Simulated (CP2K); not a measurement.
# Inner-shell spectrum of isocyanobenzene, part 2 of 3

Wanted: line positions and strengths at the C K edge of isocyanobenzene.

CP2K 2026.2; core excitations of isocyanobenzene by linear-response TDDFT with core-valence separation.

So far. Step 2 (Geometry): The optimisation converged. Bond lengths (Å): C1–N2 1.186, N2–C3 1.388, C3–C4 1.403, C3–C8 1.403, C4–C5 1.395, C5–C6 1.399, C6–C7 1.399, C7–C8 1.395, C–H 1.089.

### 3. C K edge, PBEh(45%), aug-cc-pVDZ (continued)

Level of this step: core excitations by linear-response TDDFT with core-valence separation, all-electron GAPW, PBEh(45%) (CP2K).

229 basis functions. The leading line of an atom is its first one with 35 % of the strongest within 2.5 eV of its lowest line over the strength cut. The first lines with a strength over 0.0015, states within 0.01 eV together:

```
                             atom  energy (eV)  states  strength, one atom
                 C1 (bonded to N)       281.37       1              0.0648
                                        281.69       1              0.0716
                                        286.20       1              0.0039
                                        286.59       1              0.0017
                                        287.18       1              0.0058
                                        288.27       1              0.0041
                                        288.34       1              0.0018
         C3 (bonded to 2 C and N)       282.77       1              0.0480
                                        286.55       1              0.0071
                                        287.14       1              0.0076
                                        287.39       1              0.0165
                                        288.05       1              0.0016
                                        288.14       1              0.0028
                                        288.93       1              0.0099
C4 (bonded to 2 C and H), 2 alike       281.33       1              0.0514
                                        284.73       1              0.0123
                                        285.66       1              0.0041
                                        285.87       1              0.0021
                                        286.27       1              0.0026
                                        286.44       1              0.0022
                                        286.52       1              0.0018
C5 (bonded to 2 C and H), 2 alike       281.42       1              0.0526
                                        284.52       1              0.0114
                                        285.65       1              0.0017
                                        286.22       1              0.0063
                                        286.25       1              0.0023
                                        287.46       1              0.0070
                                        287.49       1              0.0017
         C6 (bonded to 2 C and H)       281.25       1              0.0510
                                        284.47       1              0.0113
                                        285.70       1              0.0034
                                        286.21       1              0.0088
                                        287.45       1              0.0053
                                        288.20       1              0.0044
                                        288.34       2              0.0073
```

On this uncorrected scale the thresholds (GW2X ionisation energy less its shift, from the run below) lie at C1 287.4, C3 288.2, C4 286.8, C5 286.7 and C6 286.7 eV; lines above them are discretised continuum.

Broadened with Gaussians of full width 0.5 eV, alike atoms added (oscillator strength per eV; rows of zeros left out):

```
E (eV)    sum     C1     C3     C4
280.75  0.014  0.002  0.000  0.005
281.00  0.160  0.027  0.000  0.058
281.25  0.538  0.119  0.000  0.180
281.50  0.566  0.193  0.000  0.140
281.75  0.247  0.154  0.000  0.027
282.00  0.053  0.047  0.000  0.001
282.25  0.009  0.004  0.005  0.000
282.50  0.041  0.000  0.041  0.000
282.75  0.090  0.000  0.090  0.000
283.00  0.051  0.000  0.049  0.001
283.25  0.009  0.000  0.007  0.002
283.50  0.001  0.000  0.000  0.001
284.00  0.004  0.000  0.000  0.000
284.25  0.035  0.000  0.000  0.003
284.50  0.089  0.000  0.000  0.025
284.75  0.079  0.000  0.000  0.046
285.00  0.026  0.000  0.000  0.021
285.25  0.007  0.000  0.000  0.005
285.50  0.024  0.000  0.000  0.014
285.75  0.044  0.001  0.000  0.022
286.00  0.062  0.005  0.001  0.018
286.25  0.091  0.008  0.006  0.022
286.50  0.073  0.007  0.014  0.024
286.75  0.038  0.006  0.012  0.012
287.00  0.040  0.011  0.019  0.004
287.25  0.091  0.015  0.039  0.009
287.50  0.112  0.007  0.032  0.025
287.75  0.066  0.003  0.011  0.024
288.00  0.071  0.006  0.009  0.031
288.25  0.113  0.011  0.007  0.046
288.50  0.090  0.007  0.005  0.031
288.75  0.062  0.002  0.017  0.017
289.00  0.063  0.005  0.031  0.012
289.25  0.074  0.008  0.032  0.012
289.50  0.102  0.006  0.026  0.019
```

### 4. GW2X correction, C K edge

Changed: GW2X switched on. The orbitals of the earlier run with this functional and basis are copied in, so most of the SCF is skipped.

run.inp reads:

```
&GLOBAL
  PROJECT mol
  RUN_TYPE ENERGY
  PRINT_LEVEL LOW
  PREFERRED_DIAG_LIBRARY SCALAPACK
&END GLOBAL
&FORCE_EVAL
  &DFT
    BASIS_SET_FILE_NAME EMSL_BASIS_SETS
    POTENTIAL_FILE_NAME POTENTIAL
    AUTO_BASIS RI_XAS MEDIUM
    CHARGE 0
    &MGRID
      CUTOFF 300
      REL_CUTOFF 50
      NGRIDS 5
    &END MGRID
    &QS
      METHOD GAPW
    &END QS
    &POISSON
      PERIODIC NONE
      PSOLVER WAVELET
    &END POISSON
    &SCF
      SCF_GUESS RESTART
      EPS_SCF 1.0E-07
      MAX_SCF 60
    &END SCF
    &XC
      &XC_FUNCTIONAL
        &HYB_GGA_XC_PBEH
          _BETA 0.45
        &END HYB_GGA_XC_PBEH
      &END XC_FUNCTIONAL
      &HF
        FRACTION 0.45
        &MEMORY
          MAX_MEMORY 4800
        &END MEMORY
      &END HF
    &END XC
    &XAS_TDP
      &DONOR_STATES
        DEFINE_EXCITED BY_INDEX
        ATOM_LIST 1 3 4 5 6
        STATE_TYPES 1s 1s 1s 1s 1s
        N_SEARCH 8
        LOCALIZE
      &END DONOR_STATES
      TAMM_DANCOFF T
      N_EXCITED 30
      GRID C 150 200
      &KERNEL
        RI_REGION 3
        &XC_FUNCTIONAL
          &HYB_GGA_XC_PBEH
            _BETA 0.45
          &END HYB_GGA_XC_PBEH
        &END XC_FUNCTIONAL
        &EXACT_EXCHANGE
          FRACTION 0.45
        &END EXACT_EXCHANGE
      &END KERNEL
      &GW2X
      &END GW2X
    &END XAS_TDP
    &LOCALIZE
    &END LOCALIZE
  &END DFT
  &SUBSYS
    &CELL
      ABC 15 15 15
      PERIODIC NONE
    &END CELL
    &TOPOLOGY
      &CENTER_COORDINATES
      &END CENTER_COORDINATES
    &END TOPOLOGY
    &COORD
      C     3.570213    0.668497   -0.139763
      N     2.404943    0.454361   -0.096148
      C     1.042267    0.197555   -0.041777
      C     0.136572    1.266596    0.032124
      C    -1.231588    0.998797    0.087071
      C    -1.696047   -0.320340    0.069633
      C    -0.785712   -1.379390   -0.005992
      C     0.585267   -1.128876   -0.062005
      H     0.513858    2.287709    0.044482
      H    -1.938013    1.826509    0.142623
      H    -2.765659   -0.521942    0.114128
      H    -1.143519   -2.408301   -0.022909
      H     1.307419   -1.941174   -0.121469
    &END COORD
    &KIND C
      BASIS_SET aug-cc-pVDZ
      POTENTIAL ALL
    &END KIND
    &KIND N
      BASIS_SET aug-cc-pVDZ
      POTENTIAL ALL
    &END KIND
    &KIND H
      BASIS_SET aug-cc-pVDZ
      POTENTIAL ALL
    &END KIND
  &END SUBSYS
&END FORCE_EVAL
```

Command:

```
> OMP_NUM_THREADS=2 cp2k.psmp -i run.inp -o run.out
```

Numbers of over 12 decimals in the logs are rounded to 6 here.

The program printed:

```text
 [... SCF ...]
 Total energy:                                              -324.131250
 [...]
  # Start of calculations for donor state of type 1s for atom   4 of kind C
    The following localized MO(s) have been associated with the donor state(s)
    based on the overlap with the components of a minimal STO basis:
                                             Spin   MO index     overlap(sum)
                                                1          4          0.97788
    The next best overlap for spin 1 is 0.00000 for MO with index    1
    Mulliken population analysis retricted to the associated MO(s) yields:
                                                  Spin  MO index     charge
                                                     1         4      0.976
    - GW2X correction for donor MO with spin  1 and MO index    4:
                             iteration                convergence (eV)
                                     1                       11.133652
                                     2                        2.303695
                                     3                        0.036629
                                     4                        0.000008
      Final GW2X shift for this donor MO (eV):   5.631008
    Calculations done:
    First singlet XAS excitation energy (eV):                286.959644
    Ionization potentials for XPS (GW2X):                    292.446531
  # Start of calculations for donor state of type 1s for atom   5 of kind C
    The following localized MO(s) have been associated with the donor state(s)
    based on the overlap with the components of a minimal STO basis:
                                             Spin   MO index     overlap(sum)
                                                1          6          0.97857
    The next best overlap for spin 1 is 0.00000 for MO with index    1
    Mulliken population analysis retricted to the associated MO(s) yields:
                                                  Spin  MO index     charge
                                                     1         6      0.977
    - GW2X correction for donor MO with spin  1 and MO index    6:
                             iteration                convergence (eV)
[...]
Final GW2X shift for this donor MO (eV):   5.753618
    Calculations done:
    First singlet XAS excitation energy (eV):                287.175586
    Ionization potentials for XPS (GW2X):                    292.480679
  # Computing the RI 3-center Exchange integrals for batch    2(/   3) of 1 atoms of kind: C
  # Start of calculations for donor state of type 1s for atom   6 of kind C
    The following localized MO(s) have been associated with the donor state(s)
    based on the overlap with the components of a minimal STO basis:
                                             Spin   MO index     overlap(sum)
[...]
The next best overlap for spin 1 is 0.00000 for MO with index    1
    Mulliken population analysis retricted to the associated MO(s) yields:
                                                  Spin  MO index     charge
[...]
- GW2X correction for donor MO with spin  1 and MO index    8:
                             iteration                convergence (eV)
[...]
Final GW2X shift for this donor MO (eV):   5.726173
    Calculations done:
    First singlet XAS excitation energy (eV):                286.977842
    Ionization potentials for XPS (GW2X):                    292.412708
  # Computing the RI 3-center Exchange integrals for batch    3(/   3) of 2 atoms of kind: C
  # Start of calculations for donor state of type 1s for atom   1 of kind C
    The following localized MO(s) have been associated with the donor state(s)
    based on the overlap with the components of a minimal STO basis:
                                             Spin   MO index     overlap(sum)
[...]
The next best overlap for spin 1 is 0.00000 for MO with index    1
    Mulliken population analysis retricted to the associated MO(s) yields:
                                                  Spin  MO index     charge
[...]
- GW2X correction for donor MO with spin  1 and MO index    3:
                             iteration                convergence (eV)
[...]
Final GW2X shift for this donor MO (eV):   7.079137
    Calculations done:
    First singlet XAS excitation energy (eV):                288.451921
    Ionization potentials for XPS (GW2X):                    294.457212
  # Start of calculations for donor state of type 1s for atom   3 of kind C
    The following localized MO(s) have been associated with the donor state(s)
    based on the overlap with the components of a minimal STO basis:
                                             Spin   MO index     overlap(sum)
                                                1          2          0.98549
    The next best overlap for spin 1 is 0.00000 for MO with index    1
    Mulliken population analysis retricted to the associated MO(s) yields:
                                                  Spin  MO index     charge
                                                     1         2      0.985
    - GW2X correction for donor MO with spin  1 and MO index    2:
                             iteration                convergence (eV)
[...]
3                        0.034739
                                     4                        0.000007
      Final GW2X shift for this donor MO (eV):   5.364247
    Calculations done:
    First singlet XAS excitation energy (eV):                288.131408
    Ionization potentials for XPS (GW2X):                    293.585426
  !===========================================================================!
  !     End of TDDFPT driven X-rays absorption spectroscopy calculations      !
  !===========================================================================!
 ENERGY| Total FORCE_EVAL ( QS ) energy [hartree]           -322.424063
```

Run time: 67 s. Hardware: 2 threads of Intel Xeon 6975P-C (Granite Rapids), shared host; peak memory 3.3 GiB; 1.9 min of CPU time.

The closing ENERGY line (-322.424 Ha) differs from the SCF total energy (-324.131 Ha); it is printed after the GW2X step and isn't used here.

Against PBEh(45%) in aug-cc-pVDZ, the leading lines move by +7.08 eV (C1, to 288.45), +5.36 eV (C3, to 288.13), +5.63 eV (C4, to 286.96), +5.76 eV (C5, to 287.18) and +5.73 eV (C6, to 286.98).

```
atom  GW2X shift (eV)  core ionisation energy (eV)  leading line (eV)  term value (eV)
  C1             7.08                       294.46             288.45             6.01
  C3             5.36                       293.59             288.13             5.46
  C4             5.63                       292.45             286.96             5.49
  C5             5.75                       292.48             287.18             5.30
  C6             5.73                       292.41             286.98             5.43
```

### 5. Another basis, C K edge

Changed: basis from aug-cc-pVDZ to 6-311G**.

run.inp reads:

```
&GLOBAL
  PROJECT mol
  RUN_TYPE ENERGY
  PRINT_LEVEL LOW
  PREFERRED_DIAG_LIBRARY SCALAPACK
&END GLOBAL
&FORCE_EVAL
  &DFT
    BASIS_SET_FILE_NAME EMSL_BASIS_SETS
    POTENTIAL_FILE_NAME POTENTIAL
    AUTO_BASIS RI_XAS MEDIUM
    CHARGE 0
    &MGRID
      CUTOFF 300
      REL_CUTOFF 50
      NGRIDS 5
    &END MGRID
    &QS
      METHOD GAPW
    &END QS
    &POISSON
      PERIODIC NONE
      PSOLVER WAVELET
    &END POISSON
    &SCF
      SCF_GUESS ATOMIC
      EPS_SCF 1.0E-07
      MAX_SCF 60
    &END SCF
    &XC
      &XC_FUNCTIONAL
        &HYB_GGA_XC_PBEH
          _BETA 0.45
        &END HYB_GGA_XC_PBEH
      &END XC_FUNCTIONAL
      &HF
        FRACTION 0.45
        &MEMORY
          MAX_MEMORY 4800
        &END MEMORY
      &END HF
    &END XC
    &XAS_TDP
      &DONOR_STATES
        DEFINE_EXCITED BY_INDEX
        ATOM_LIST 1 3 4 5 6
        STATE_TYPES 1s 1s 1s 1s 1s
        N_SEARCH 8
        LOCALIZE
      &END DONOR_STATES
      TAMM_DANCOFF T
      N_EXCITED 30
      GRID C 150 200
      &KERNEL
        RI_REGION 3
        &XC_FUNCTIONAL
          &HYB_GGA_XC_PBEH
            _BETA 0.45
          &END HYB_GGA_XC_PBEH
        &END XC_FUNCTIONAL
        &EXACT_EXCHANGE
          FRACTION 0.45
        &END EXACT_EXCHANGE
      &END KERNEL
    &END XAS_TDP
    &LOCALIZE
    &END LOCALIZE
  &END DFT
  &SUBSYS
    &CELL
      ABC 15 15 15
      PERIODIC NONE
    &END CELL
    &TOPOLOGY
      &CENTER_COORDINATES
      &END CENTER_COORDINATES
    &END TOPOLOGY
    &COORD
      C     3.570213    0.668497   -0.139763
      N     2.404943    0.454361   -0.096148
      C     1.042267    0.197555   -0.041777
      C     0.136572    1.266596    0.032124
      C    -1.231588    0.998797    0.087071
      C    -1.696047   -0.320340    0.069633
      C    -0.785712   -1.379390   -0.005992
      C     0.585267   -1.128876   -0.062005
      H     0.513858    2.287709    0.044482
      H    -1.938013    1.826509    0.142623
      H    -2.765659   -0.521942    0.114128
      H    -1.143519   -2.408301   -0.022909
      H     1.307419   -1.941174   -0.121469
    &END COORD
    &KIND C
      BASIS_SET 6-311G**
      POTENTIAL ALL
    &END KIND
    &KIND N
      BASIS_SET 6-311G**
      POTENTIAL ALL
    &END KIND
    &KIND H
      BASIS_SET 6-311G**
      POTENTIAL ALL
    &END KIND
  &END SUBSYS
&END FORCE_EVAL
```

The program printed:

```text
 [... SCF ...]
 Total energy:                                              -324.161180
 [...]
  # Start of calculations for donor state of type 1s for atom   4 of kind C
    The following localized MO(s) have been associated with the donor state(s)
    based on the overlap with the components of a minimal STO basis:
                                             Spin   MO index     overlap(sum)
                                                1          4          0.99890
[...]
Mulliken population analysis retricted to the associated MO(s) yields:
                                                  Spin  MO index     charge
                                                     1         2      1.000
    Calculations done:
    First singlet XAS excitation energy (eV):                282.532523
  !===========================================================================!
  !     End of TDDFPT driven X-rays absorption spectroscopy calculations      !
  !===========================================================================!
 ENERGY| Total FORCE_EVAL ( QS ) energy [hartree]           -324.161180
```

Run time: 93 s. Hardware: 2 threads; peak memory 2 GiB; 2.5 min of CPU time.

Against PBEh(45%) in aug-cc-pVDZ, the leading lines move by -0.30 eV (C1, to 281.07), -0.24 eV (C3, to 282.53), -0.22 eV (C4, to 281.11), -0.25 eV (C5, to 281.17) and -0.24 eV (C6, to 281.01); the strength of C1's goes from 0.0648 to 0.0680.

```
                             atom  energy (eV)  states  strength, one atom
                 C1 (bonded to N)       281.07       1              0.0680
                                        281.40       1              0.0749
                                        286.04       1              0.0051
                                        287.22       1              0.0022
         C3 (bonded to 2 C and N)       282.53       1              0.0500
                                        286.90       1              0.0240
                                        287.15       1              0.0086
                                        288.72       1              0.0160
C4 (bonded to 2 C and H), 2 alike       281.11       1              0.0532
                                        285.00       1              0.0220
                                        285.78       1              0.0031
                                        286.89       1              0.0056
C5 (bonded to 2 C and H), 2 alike       281.17       1              0.0543
                                        284.80       1              0.0200
                                        286.52       1              0.0054
                                        286.90       1              0.0043
         C6 (bonded to 2 C and H)       281.01       1              0.0526
                                        284.77       1              0.0200
                                        286.34       1              0.0075
                                        286.85       1              0.0046
```

[end of part 2 of 3]

[Banner, clock and machine lines of the logs are left out without a mark of their own.]

[Logs are printed without paths, hosts, clocks, repeated set-up lines and the standing remarks that a program may print on its own settings, such as how far it seeks lower states.]

[Hosts, paths, dates, database ids (printed as entryN), source tags and the programs' standing remarks are cut or masked in the printed files.]
